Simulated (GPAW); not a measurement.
# 1T-FeBrI monolayer: dipole along the normal against field, fitted and tested on a withheld row

System: 1T-FeBrI monolayer, 1 I, 1 Fe and 1 Br in the cell. Cell as run: a = 3.902, b = 3.902, c = 19.096 Å, angles 90.0, 90.0, 120.0°, 3 atoms. From the study “Screening of a field by 1T-FeBrI monolayer”.

Method: GPAW, PAW setups; layer in a repeated cell with vacuum, relaxation of atoms and in-plane cell; induced dipole against applied field (GPAW 26.7.0). Settings shared by all rows: cutoff 400 eV. The relaxation of atoms and cell ran in a fully periodic cell without the dipole layer, so the atoms of this polar layer felt a small spurious field. One magnetic start was tried; another order may lie lower. The layer's cell and atoms come from the relaxation; spin-orbit coupling and temperature are left out.

Computed values, one withheld:

| field (V/Å) | dipole along the normal (e·Å) |
| --- | --- |
| -0.2 | -0.1005 |
| -0.1 | -0.0641 |
| -0.05 | -0.0458 |
| 0 | -0.0277 |
| 0.05 | -0.0094 |
| 0.1 | 0.0088 |
| 0.2 | ? |
| 0.3 | 0.0819 |

Fit the rows given and predict the dipole along the normal at field = 0.2 V/Å.

**Law.** In a weak field the induced dipole is proportional to the field, so the points should lie on a straight line whose intercept is the permanent dipole. In symbols, p = c0 + c1 F, with dipole along the normal in e·Å.

**Fit.** Least squares on 7 rows: the means are 0.0142857 for F and -0.0224 for the value; the sums about the means are Sxx = 0.153571 and Sxy = 0.05602. So c1 = Sxy/Sxx = 0.364781 and c0 = -0.0224 − c1 × 0.0142857 = -0.027611.

| field (V/Å) | computed | fit | computed − fit |
| --- | --- | --- | --- |
| -0.2 | -0.1005 | -0.10057 | 0.00007 |
| -0.1 | -0.0641 | -0.06409 | -0.00001 |
| -0.05 | -0.0458 | -0.04585 | 0.00005 |
| 0 | -0.0277 | -0.02761 | -0.00009 |
| 0.05 | -0.0094 | -0.00937 | -0.00003 |
| 0.1 | 0.0088 | 0.00887 | -0.00007 |
| 0.3 | 0.0819 | 0.08182 | 0.00008 |

The slope, 0.365 e Å²/V, is the response of the cell; times 14.40 eV Å it is a polarisability volume α of 5.25 Å³. Over the cell's area of 13.18 Å², 4πα/A = 5.01 Å, which in a slab model is d (1 − 1/ε).

**Prediction.** At field = 0.2 V/Å the law predicts 0.04535 e·Å. The computed value is 0.0453 e·Å, within one unit of its last digit of the prediction. The row lies between fitted rows, so this is an interpolation. The miss is of the size of the rounding of the printed values.

Measured cost of this study's runs, whether or not they are used above (GPAW, whole script, PBE, spin-polarised, FeIBr, 3 atoms, k-mesh 9×9, cutoff 400 eV): 8 runs, 44 s to 2.7 min each, on 1 thread of Arm Neoverse V2, shared host.

[Hosts, paths, dates, database ids (printed as entryN), source tags and the programs' standing remarks are cut or masked in the printed files.]
